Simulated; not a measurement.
# Ir(111) / 4.5 Å / 7 layers Os(0001) / 5.5 Å / Ir(111) under bias, part 2 of 2

Does scattering inside the middle film matter for Ir(111) / 4.5 Å / 7 layers Os(0001) / 5.5 Å / Ir(111)?

unnamed code; plane-wave DFT, PBE, PAW files; density and current solved under bias between two reservoirs (Landauer), atoms on ideal sites; PAW set soft_1.

So far. Step 2 (With a voltage probe of 25 meV): The biased cycles converged, and the potential of a lead differs from one period to the next by at most 39 meV, within some hundredths of an eV as wanted.

### Step 3. Coherent transport alone

The probe is taken away, which leaves coherent transport: elastic scattering and the film's resonances stay, the loss of phase and energy in the film goes, and states bound in the film are filled by rule, by the side they lie on.

Input file input.yaml:

```yaml
crystal:
  lattice:
    - [2.7148657757, 0.0, 0.0]
    - [-1.3574328878, 2.3511427296, 0.0]
    - [0.0, 0.0, 81.4769476626]
  atoms:
    - { symbol: Ir, position: [0.0, 0.0, 0.0859138714] }
    - { symbol: Ir, position: [0.3333333333, 0.6666666667, 0.1131200774] }
    - { symbol: Ir, position: [0.6666666667, 0.3333333333, 0.1403262834] }
    - { symbol: Ir, position: [0.0, 0.0, 0.1675324894] }
    - { symbol: Ir, position: [0.3333333333, 0.6666666667, 0.1947386954] }
    - { symbol: Ir, position: [0.6666666667, 0.3333333333, 0.2219449014] }
    - { symbol: Ir, position: [0.0, 0.0, 0.2491511074] }
    - { symbol: Ir, position: [0.3333333333, 0.6666666667, 0.2763573135] }
    - { symbol: Ir, position: [0.6666666667, 0.3333333333, 0.3035635195] }
    - { symbol: Ir, position: [0.0, 0.0, 0.3307697255] }
    - { symbol: Ir, position: [0.3333333333, 0.6666666667, 0.3579759315] }
    - { symbol: Os, position: [0.6666666667, 0.3333333333, 0.4132062774] }
    - { symbol: Os, position: [0.3333333333, 0.6666666667, 0.4400919499] }
    - { symbol: Os, position: [0.6666666667, 0.3333333333, 0.4669776224] }
    - { symbol: Os, position: [0.3333333333, 0.6666666667, 0.4938632949] }
    - { symbol: Os, position: [0.6666666667, 0.3333333333, 0.5207489674] }
    - { symbol: Os, position: [0.3333333333, 0.6666666667, 0.5476346399] }
    - { symbol: Os, position: [0.6666666667, 0.3333333333, 0.5745203124] }
    - { symbol: Ir, position: [0.0, 0.0, 0.6420240685] }
    - { symbol: Ir, position: [0.3333333333, 0.6666666667, 0.6692302745] }
    - { symbol: Ir, position: [0.6666666667, 0.3333333333, 0.6964364805] }
    - { symbol: Ir, position: [0.0, 0.0, 0.7236426865] }
    - { symbol: Ir, position: [0.3333333333, 0.6666666667, 0.7508488926] }
    - { symbol: Ir, position: [0.6666666667, 0.3333333333, 0.7780550986] }
    - { symbol: Ir, position: [0.0, 0.0, 0.8052613046] }
    - { symbol: Ir, position: [0.3333333333, 0.6666666667, 0.8324675106] }
    - { symbol: Ir, position: [0.6666666667, 0.3333333333, 0.8596737166] }
    - { symbol: Ir, position: [0.0, 0.0, 0.8868799226] }
    - { symbol: Ir, position: [0.3333333333, 0.6666666667, 0.9140861286] }
kpoints:
  mp_grid: { grid: [8, 8, 1] }
hamiltonian:
  xc: pbe
  pseudopotentials: { kind: paw, paw: { folder: soft_1 } }
scf:
  occupations: { method: fermi_dirac, width: 0.1 }
  max_iter: 80
output:
  current_voltage:
    leads: [[4, 5], [22, 23]]
    bias: [0.5]
    kmesh: [16, 16]
    de: 0.036
    electrode_ends: [10, 18]
  write_potential: true
  write_density: true
  volumetric_format: npy
```

Command:

```bash
$ dft run input.yaml --threads 4 --pin off --max-ram 15360MiB --backend cpu --events-out ev --progress --plain --runs-dir out
```

Numbers of over 12 decimals in the logs are rounded to 6 here.

Log:

```text
[...]
Crystal: 29 atoms, lattice volume = 520.070 Å³
Basis set: ecut = 420 eV, 10275 PW (Γ)
Bands: 292, of which v1, the nominal top of the filled ones, is band 243 counted from 1 (242 counted from 0)
Symmetry: 6 space group operations
[...]
k-points: 10 of 64 (time reversal used)
[...]
SCF iter   1: F=—  HF=-342309.044642 eV  |F-HF|=—  |Δ(HF+E_count)|=         —  Δρ=4.74e-2  dr2=2.29e2  ethr=3.10e-3  ⟨swp⟩=6.8  Hψ=10973  notcnv=0  defer=50
[...]
SCF iter  11: F=-342305.512880 eV  HF=-342305.512880 eV  |F-HF|=2.76e-8  |Δ(HF+E_count)|=   5.64e-8  Δρ=2.02e-6  dr2=5.80e-8  ethr=2.06e-11  ⟨swp⟩=11.0  Hψ=8723  notcnv=0
SCF 1 converged in 11 iterations: F = -342305.512880 eV  dr2 = 5.80e-8
[...]
bias +0 V, iteration  1: dr2 3.57e-2 eV, mean Fermi level 19.1657 eV
bias +0 V, iteration  2: dr2 2.14e-3 eV, mean Fermi level 19.1677 eV
bias +0 V, iteration  3: dr2 4.25e-4 eV, mean Fermi level 19.1671 eV
bias +0 V, iteration  4: dr2 2.34e-5 eV, mean Fermi level 19.1673 eV
bias +0 V, iteration  5: dr2 4.19e-6 eV, mean Fermi level 19.1675 eV
bias +0 V, iteration  6: dr2 6.61e-7 eV, mean Fermi level 19.1675 eV
bias +0 V, iteration  7: dr2 6.91e-8 eV, mean Fermi level 19.1676 eV
bias +0.5 V, iteration  1: dr2 1.96e3 eV, mean Fermi level 19.1154 eV
bias +0.5 V, iteration  2: dr2 5.70e2 eV, mean Fermi level 19.1268 eV
bias +0.5 V, iteration  3: dr2 1.98e0 eV, mean Fermi level 19.1239 eV
bias +0.5 V, iteration  4: dr2 4.41e-1 eV, mean Fermi level 19.1245 eV
bias +0.5 V, iteration  5: dr2 2.23e-3 eV, mean Fermi level 19.1249 eV
bias +0.5 V, iteration  6: dr2 4.27e-4 eV, mean Fermi level 19.1247 eV
bias +0.5 V, iteration  7: dr2 1.59e-4 eV, mean Fermi level 19.1240 eV
bias +0.5 V, iteration  8: dr2 3.17e-6 eV, mean Fermi level 19.1243 eV
bias +0.5 V, iteration  9: dr2 3.49e-6 eV, mean Fermi level 19.1243 eV
bias +0.5 V, iteration 10: dr2 1.81e-7 eV, mean Fermi level 19.1243 eV
bias +0.5 V, iteration 11: dr2 1.02e-8 eV, mean Fermi level 19.1243 eV
transmission: 207 of 2070 steps passed
transmission: 414 of 2070 steps passed
[...]
transmission: 2070 of 2070 steps passed
[...]
SCF converged after 11 iterations
Free energy (F): -342305.512880 eV
[...]
Internal energy: -342304.375467 eV  (E = F + TS)
E sigma→0 (E₀):  -342304.944173 eV
Entropy (-TS):   -1.137413 eV (-39.221 meV/atom)
Fermi energy:    19.165194 eV
[...]
--- Band table (eV; the first three rows and the last of 10) ---
  k-point 0: bands = [... 239 lower, 17.9334, 17.9334, 17.9399, 17.9399, 17.9406, 17.9406, 18.1130, 18.1130, ... 45 higher]
  k-point 1: bands = [... 239 lower, 17.6073, 17.6553, 17.7475, 17.8055, 17.8061, 17.8181, 17.8698, 17.9396, ... 45 higher]
  k-point 2: bands = [... 239 lower, 18.0158, 18.0300, 18.1519, 18.2140, 18.2145, 18.2842, 18.3872, 18.3952, ... 45 higher]
  k-point 9: bands = [... 239 lower, 19.5008, 19.5880, 19.5896, 19.6729, 19.6786, 19.6788, 19.8447, 19.8462, ... 45 higher]
--- Current–voltage curve ---
[...]
electrodes : end at 29.17 and 52.31 Å
  density    : 321 bands, filled at a thermal energy of 1.000e-1 eV; current at 300 K
[...]
At 0 V the conductance is 1.5338e-6 S, 2.4029e13 S/m².
  At 0.5 V, more electrons lie in bound states, which couple to no lead and are filled by their side, than have moved since 0 V: before a thin film that holds them the field can be low. See output.current_voltage.electrode_ends.
```

The job ended after 9.3 min (4 threads of Arm Neoverse V1, shared host; peak memory 3.9 GiB; 33 min of CPU time).

Numbers from this step:

```yaml
conductance_at_0_v: 2.40e13 S/m²
conductance_at_0_v_per_cell: 0.01980 G₀
current_at_0p5_v: 8.52e-7 A
voltage_drop_at_0p5_v: 0.4952 V
i_v_at_the_lowest_positive_bias_per_cell: 0.02199 G₀
```

Cell area 6.383 Å². Current through one cell, I against bias:

```csv
bias (V),"current through one cell, I (μA)"
0.000,0
0.500,0.852
```

Curves for up to five of the biases; the window between the two Fermi levels is ±V/2. Table of transmission per spin, zone mean by energy, zero at the mean Fermi level; read off at these points:

```csv
energy (eV),0 V,0.5 V
-0.540,-,0.0187
-0.504,-,0.0304
-0.468,-,0.0168
-0.432,-,0.0188
-0.396,-,0.0278
-0.360,-,0.0259
-0.324,-,0.0108
-0.288,0.0342,0.0169
-0.252,0.0286,0.00602
-0.216,0.0377,0.00620
-0.180,0.0475,0.0177
-0.144,0.0333,0.0124
-0.108,0.0169,0.0304
-0.072,0.00737,0.0250
-0.036,0.00889,0.0306
0.000,0.0197,0.0378
0.036,0.0319,0.0399
0.072,0.0310,0.0356
0.108,0.00636,0.0115
0.144,0.00490,0.00488
0.180,0.0134,0.00572
0.216,0.0107,0.0285
0.252,0.00709,0.0331
0.288,0.0215,0.0165
0.324,-,0.00962
0.360,-,0.00609
0.396,-,0.00676
0.432,-,0.0142
0.468,-,0.00744
0.504,-,0.0136
0.540,-,0.00617
```

The open channels of the leads at 0 V, zone mean by energy, zero at the Fermi level:

```csv
energy (eV),channels left,channels right
-0.288,1.41,1.41
-0.252,1.41,1.41
-0.216,1.51,1.51
-0.180,1.60,1.60
-0.144,1.65,1.65
-0.108,1.65,1.65
-0.072,1.60,1.60
-0.036,1.74,1.74
0.000,1.79,1.79
0.036,1.79,1.79
0.072,1.74,1.74
0.108,1.74,1.74
0.144,1.67,1.67
0.180,1.72,1.72
0.216,1.67,1.67
0.252,1.72,1.72
0.288,1.65,1.65
```

The Hartree potential energy less that at 0 V, planar mean, 0.5 V by z:

```csv
z (Å),"Hartree potential energy less that at 0 V, planar mean, 0.5 V (eV)"
0,-0.0484
5,0.185
10,0.207
15,0.206
20,0.205
25,0.205
30,0.201
35,0.168
40,0.159
45,0.150
50,-0.131
55,-0.293
60,-0.290
65,-0.292
70,-0.293
75,-0.294
80,-0.119
```

The conductance at 0 V is 2.4e13 S/m², 5.9 % under the 2.6e13 S/m² of the last finished run.

### Step 4. Summary of results

* conductance at 0 V, with the probe: 2.6e13 S/m²
* current density at 0.5 V, with the probe: 1.73e13 A/m²
* voltage drop at 0.5 V, with the probe: 0.494 V

In words: With the voltage probe the junction passes 1.7e13 A/m² at 0.5 V and has a conductance of 2.6e13 S/m² at 0 V. With 0.021 G0 per surface cell the junction is in the tunnelling regime. 98.9 % of the bias falls between the cuts in the two leads at 0.5 V, the rest at the reservoirs. The conductance at 0 V is 0.74 times I/V at 0.5 V: with the probe the transmission lists the coherent part alone, so this isn't traced here. On every other k-point the current with the probe differs by up to 18 % (at 0.5 V), so the mesh isn't converged. On every other k-point the current without the probe differs by up to 7.8 % (at 0.5 V), a sign, though no proof, that the mesh serves. With the voltage probe the current at 0.5 V is 1.30 times that of coherent transport alone; a probe lets electrons enter the film and leave at another wavevector and energy, and it also changes the film's filling under bias. Spin-orbit coupling is left out, which matters for Ir and Os. Os(0001) is compressed by 0.70 % in plane to fit Ir(111), at its own atomic volume.

[Logs are printed without paths, hosts, clocks, repeated set-up lines and the standing remarks that a program may print on its own settings, such as how far it seeks lower states.]

[Hosts, paths, dates, database ids (printed as entryN), source tags and the programs' standing remarks are cut or masked in the printed files.]
